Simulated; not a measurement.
# A ladder of settings on liquid (Cs,Li)F at 900 K (112 atoms), part 2 of 4

Aim: see how far forces, energy, pressure and gap of liquid (Cs,Li)F at 900 K (112 atoms) move when the settings change, and what each change costs. A setting counts as converged where the r.m.s. difference of forces stays under 1 % of the r.m.s. force.

Kohn-Sham DFT, PBE, PAW (set soft_2), plane waves.

The cell: 22 Cs, 34 Li and 56 F. The starting topology of bonds comes from the classical model. The ion parameters were fitted for water, not for melts. Only the Γ point is sampled, in a cell whose shortest periodic width is 13 Å. No spin–orbit coupling is included.

So far. Step 3 (Functional BLYP): Forces differ from the reference by 36 meV/Å r.m.s., 9.0 % of their size; the pressure by +0.76 GPa and the gap by +0.080 eV. Step 4 (Dispersion D3(BJ)+ATM): Forces differ from the reference by 6.6 meV/Å r.m.s., 1.7 % of their size; the pressure by -0.82 GPa.

## Step 5: Functional r2SCAN (500 eV)

The meta-GGA r2SCAN uses the kinetic energy density as well as the density and its gradient. Besides, the cutoff goes from 420 to 500 eV.

This step: Kohn-Sham DFT, r2SCAN, PAW (set soft_2), plane waves.

The input, input.yaml:

```yaml
crystal:
  lattice:
    - [13.15098, 0.0, 0.0]
    - [0.0, 13.15098, 0.0]
    - [0.0, 0.0, 13.15098]
  atoms:
    [... the 112 atom lines of step 2 ...]
kpoints:
  mp_grid: { grid: [1, 1, 1] }
hamiltonian:
  xc: r2scan
scf:
  occupations: { method: fixed }
output:
  forces: true
  stress: true
  populations: intrinsic
  dos:
    method: { smearing: { sigma: 0.15 } }
    de: 0.1
    projected: { site_lists: { Cs: [Cs], F: [F], Li: [Li] } }
  eigenvalues: true
```

On the command line:

```bash
> dft run input.yaml --threads 8 --pin off --max-ram 15872MiB --backend cpu --events-out ev --progress --plain --runs-dir out
```

Numbers of over 12 decimals in the logs are rounded to 6 here.

Output:

```text
[...]
Crystal: 112 atoms, lattice volume = 2274.439 Å³
Basis set: ecut = 500 eV, 57747 PW (Γ), exchange–correlation on 384×384×384 points (64 copies of the dense FFT grid, shifted against one another)
Bands: 458, of which v1, the nominal top of the filled ones, is band 346 counted from 1 (345 counted from 0)
Symmetry: 1 space group operations
[...]
k-points: 1
[...]
SCF iter   1: F=—  HF=-177559.067078 eV  |F-HF|=—  |Δ(HF+E_count)|=         —  Δρ=7.53e-3  dr2=1.37e0  dr2_τ=1.51e0  ethr=1.77e-3  ⟨swp⟩=5.0  Hψ=1632  notcnv=0  defer=110
[...]
SCF iter   9: F=—  HF=-177561.437416 eV  |F-HF|=—  |Δ(HF+E_count)|=   5.25e-7  Δρ=1.71e-6  dr2=1.10e-7  dr2_τ=5.90e-9  ethr=2.96e-10  ⟨swp⟩=2.0  Hψ=662  notcnv=0  defer=110
SCF iter  10: F=-177561.437417 eV  HF=-177561.437417 eV  |F-HF|=3.32e-9  |Δ(HF+E_count)|=   2.04e-7  Δρ=1.12e-6  dr2=2.30e-8  dr2_τ=1.49e-9  ethr=1.45e-11  ⟨swp⟩=18.0  Hψ=2777  notcnv=0
SCF 1 converged in 10 iterations: F = -177561.437417 eV  dr2 = 2.30e-8
[...]
SCF converged after 10 iterations
Free energy (F): -177561.437417 eV
[...]
Internal energy: -177561.437417 eV  (E = F + TS)
E sigma→0 (E₀):  -177561.437417 eV
Fermi energy:    0.273234 eV
[...]
Σ components = -177561.437417   (vs F -177561.437417, Δ=0.00e0)
--- Forces (eV/Å), atoms counted from 1 ---
  atom   1  Cs     0.21692387    -0.06844357    -0.25909719
  atom   2  Cs     0.18246028     0.58091979     0.45252412
  atom   3  Cs    -0.64333354     0.27465649    -0.17707625
  atom   4  Cs    -0.52367657    -0.53327622     0.22844548
[...]
atom 112  F      0.60671731    -0.33975573    -0.00318641
  max |Σ_I F_I| component: 2.72e-4 eV/Å
--- Stress (GPa, compression-positive) ---
       -3.088078       0.014749       0.346121
        0.014748      -3.118219       0.297529
        0.346121       0.297531      -3.084501
  P = ⅓ Tr σ = -3.0969 GPa (-30.969 kbar)
--- Band table (eV) ---
[...]
--- intrinsic populations: 112 sites ---
  site symbol       q [e]
     0     Cs      8.0675
     1     Cs      8.0704
     2     Cs      8.0596
[...]
111      F      7.8661
  spilling = 0.000000 (of n_electrons = 692.000000)
```

The job ended after 30 s (8 threads of Intel Xeon Platinum 8488C (Sapphire Rapids), shared host; peak memory 6.2 GiB; 3.7 min of CPU time).

Forces differ from the reference by 30 meV/Å r.m.s., 7.5 % of their size; the pressure by -1.1 GPa and the gap by +0.63 eV. It took 30 s and 10 cycles; the reference's time can't be set against it, since the two runs asked for unlike analyses.

## Step 6: Support functions low

The cell is solved in localised support functions.

This step: Kohn-Sham DFT, PBE, PAW (set soft_2), localised support functions (low).

input.yaml, the sections that differ from step 5:

```yaml
hamiltonian:
  xc: pbe
scf:
  occupations: { method: fixed }
  eigensolver: { kind: { support_functions: { accuracy: low } } }
  max_iter: 150
output:
  forces: true
  stress: true
  populations: true
  dos:
    method: { smearing: { sigma: 0.1 } }
    de: 0.1
    projected: { site_lists: { Cs: [Cs], F: [F], Li: [Li] } }
  eigenvalues: true
# crystal, kpoints: as in step 5
```

Output:

```text
Warning: scf.eigensolver.kind.support_functions: disabling space-group detection — the functions' gradient is summed over unrotated k-points, so no spatial operation reduces the k-mesh or symmetrises the density; time reversal is kept, so that k and −k are solved as one point where they differ and the mesh holds both, and exact exchange and, on two spinor components, a DFT+U term hold to it where the run has them: [...]
settings of this run that can trade accuracy for cost: scf.eigensolver.kind.support_functions; scf.eigensolver.kind.support_functions.accuracy: low [...]
[...]
Crystal: 112 atoms, lattice volume = 2274.439 Å³
Basis set: ecut = 420 eV, 44299 PW (Γ), exchange–correlation on 240×240×240 points (8 copies of the dense FFT grid, shifted against one another)
Bands: 416, of which v1, the nominal top of the filled ones, is band 346 counted from 1 (345 counted from 0)
Symmetry: 1 space group operations
k-points: 1
[...]
SCF iter   1: F=—  HF=-177156.807102 eV  |F-HF|=—  |Δ(HF+E_count)|=         —  Δρ=9.30e-2  dr2=3.28e2  ethr=1.00e-1
[...]
SCF iter  15: F=—  HF=-177123.529831 eV  |F-HF|=—  |Δ(HF+E_count)|=   2.69e-3  Δρ=3.29e-5  dr2=4.40e-5  ethr=2.15e-8  κ⁻¹=2.6e-4(r=7)
SCF iter  16: F=-177123.534688 eV  HF=-177123.534690 eV  |F-HF|=2.25e-6  |Δ(HF+E_count)|=   4.86e-3  Δρ=1.74e-5  dr2=1.52e-5  ethr=6.36e-9
SCF 1 converged in 16 iterations: F = -177123.575399 eV  dr2 = 1.52e-5
[...]
output.dos: on the support functions the solved levels are converged up to 7.452 eV from the Fermi level, so that the curves end at 6.851 eV, below the run's highest bands: a larger scf.n_extra_bands or scf.max_iter (beside forces or a stress its default or more) can extend them
SCF converged after 16 iterations
Stability not checked: this state was not tested for a lower state beside it, because the mixer in use, unlike msr1, does not test its closes by its own steps (another_mixer; see scf.mixing.algorithm and scf.lower_state_search)
Free energy (F): -177123.575399 eV
[...]
Internal energy: -177123.575399 eV  (E = F + TS)
E sigma→0 (E₀):  -177123.575399 eV
Fermi energy:    0.757037 eV
[...]
Σ components = -177123.575399   (vs F -177123.575399, Δ=0.00e0)
--- Forces (eV/Å), atoms counted from 1 ---
  atom   1  Cs     0.19552456    -0.04528507    -0.23700068
  atom   2  Cs     0.15787220     0.53638374     0.43243508
  atom   3  Cs    -0.60075804     0.27010997    -0.17260237
  atom   4  Cs    -0.49351819    -0.52521650     0.18074829
[...]
atom 112  F      0.57979119    -0.28367651    -0.00957600
  max |Σ_I F_I| component: 5.13e-3 eV/Å
--- Stress (GPa, compression-positive) ---
       -1.973981       0.001547       0.326841
        0.001548      -1.980114       0.302197
        0.326840       0.302197      -1.951319
  P = ⅓ Tr σ = -1.9685 GPa (-19.685 kbar)
--- Band table (eV) ---
[...]
--- Löwdin populations: 112 sites ---
  site symbol       q [e]
     0     Cs      8.0701
     1     Cs      8.0691
     2     Cs      8.0610
[...]
111      F      7.7710
  spilling = 0.006703 (of n_electrons = 692.000000)
[...]
```

Wall time 2.2 min (8 threads); peak memory 7.4 GiB; 17 min of CPU time.

The program notes that the band table was not solved further than the SCF left it and it switched symmetry off.

Keys that differ from the reference: support_functions.accuracy = "low" and scf.max_iter = 150.

Forces differ from the reference by 0.60 meV/Å r.m.s., 0.15 % of their size, well within a tolerance of 1 %; the energy by -4.1 meV/atom. It took 2.2 min and 16 cycles; the reference's time can't be set against it, since the two runs asked for unlike analyses.

## Step 7: Cutoff 300 eV

The basis is cut, and this run measures the price in accuracy. It goes from 420 to 300 eV.

This step: Kohn-Sham DFT, PBE, PAW (set soft_2), plane waves.

input.yaml, the sections that differ from step 6:

```yaml
scf:
  occupations: { method: fixed }
output:
  forces: true
  stress: true
  populations: true
  dos:
    method: { smearing: { sigma: 0.15 } }
    de: 0.1
    projected: { site_lists: { Cs: [Cs], F: [F], Li: [Li] } }
  eigenvalues: true
basis:
  ecutwfc: "300 eV"
# crystal, kpoints, hamiltonian: as in step 6
```

Output:

```text
Warning: basis.ecutwfc = 300 eV is below the records' recommended 420 eV, and the density's cutoff is lower with it unless basis.ecutrho_ratio is high enough to keep the records' density cutoff: compare with a run at a higher cutoff
[...]
Crystal: 112 atoms, lattice volume = 2274.439 Å³
Basis set: ecut = 300 eV, 26865 PW (Γ), exchange–correlation on 150×150×150 points (8 copies of the dense FFT grid, shifted against one another)
Bands: 458, of which v1, the nominal top of the filled ones, is band 346 counted from 1 (345 counted from 0)
Symmetry: 1 space group operations
[...]
k-points: 1
[...]
SCF iter   1: F=—  HF=-177086.747197 eV  |F-HF|=—  |Δ(HF+E_count)|=         —  Δρ=1.99e-2  dr2=2.13e0  ethr=1.77e-3  ⟨swp⟩=5.0  Hψ=1632  notcnv=0  defer=109
[...]
SCF iter  10: F=-177086.436800 eV  HF=-177086.436800 eV  |F-HF|=4.13e-9  |Δ(HF+E_count)|=   2.91e-8  Δρ=1.14e-6  dr2=1.56e-8  ethr=1.45e-11  ⟨swp⟩=3.0  Hψ=1120  notcnv=0
SCF 1 converged in 10 iterations: F = -177086.436800 eV  dr2 = 1.56e-8
[...]
SCF converged after 10 iterations
Free energy (F): -177086.436800 eV
[...]
Internal energy: -177086.436800 eV  (E = F + TS)
E sigma→0 (E₀):  -177086.436800 eV
Fermi energy:    0.735868 eV
[...]
--- Forces (eV/Å), atoms counted from 1 ---
  atom   1  Cs     0.19368504    -0.03992118    -0.23654351
  atom   2  Cs     0.13929470     0.52767000     0.42144517
  atom   3  Cs    -0.58326501     0.26602745    -0.17472255
  atom   4  Cs    -0.48331615    -0.53204997     0.17960573
  atom   5  Cs     0.97385165    -1.06748056     0.11507896
  atom   6  Cs     0.69814245     0.14309722     0.71889289
  atom   7  Cs     0.10270718     0.25879466     0.14461709
  atom   8  Cs     0.07692776     0.32632506     0.07717557
  atom   9  Cs    -0.12241329     0.51447891    -0.07653685
  atom  10  Cs     0.95490043     0.67141702     0.60337917
  atom  11  Cs     0.27484316    -0.38732830    -0.26282055
  atom  12  Cs    -0.97144135     0.21407262     0.69267191
  atom  13  Cs    -0.70661880    -0.69761447    -0.24637004
  atom  14  Cs     0.22477890    -0.13476325     0.00627576
[...]
atom 111  F     -0.26303956    -0.34561311    -0.20716181
  atom 112  F      0.57223105    -0.28595676    -0.01091867
  max |Σ_I F_I| component: 4.76e-4 eV/Å
--- Stress (GPa, compression-positive) ---
       -1.995304       0.006359       0.329823
        0.006360      -2.005043       0.304297
        0.329822       0.304297      -1.971878
  P = ⅓ Tr σ = -1.9907 GPa (-19.907 kbar)
--- Band table (eV) ---
[...]
--- Löwdin populations: 112 sites ---
  site symbol       q [e]
     0     Cs      8.0677
     1     Cs      8.0669
     2     Cs      8.0587
[...]
111      F      7.7867
  spilling = 0.005716 (of n_electrons = 692.000000)
```

It took 9.3 s on 8 threads; peak memory 2.1 GiB; 67 s of CPU time.

The program notes that the cutoff lies under the one recommended for these potentials.

Forces differ from the reference by 13 meV/Å r.m.s., 3.4 % of their size, over a tolerance of 1 %; the energy by +328 meV/atom. The setting is coarser than the default on purpose.

(Continued in part 3 of 4.)

[Logs are printed without paths, hosts, clocks, repeated set-up lines and the standing remarks that a program may print on its own settings, such as how far it seeks lower states.]

[Hosts, paths, dates, database ids (printed as entryN), source tags and the programs' standing remarks are cut or masked in the printed files.]
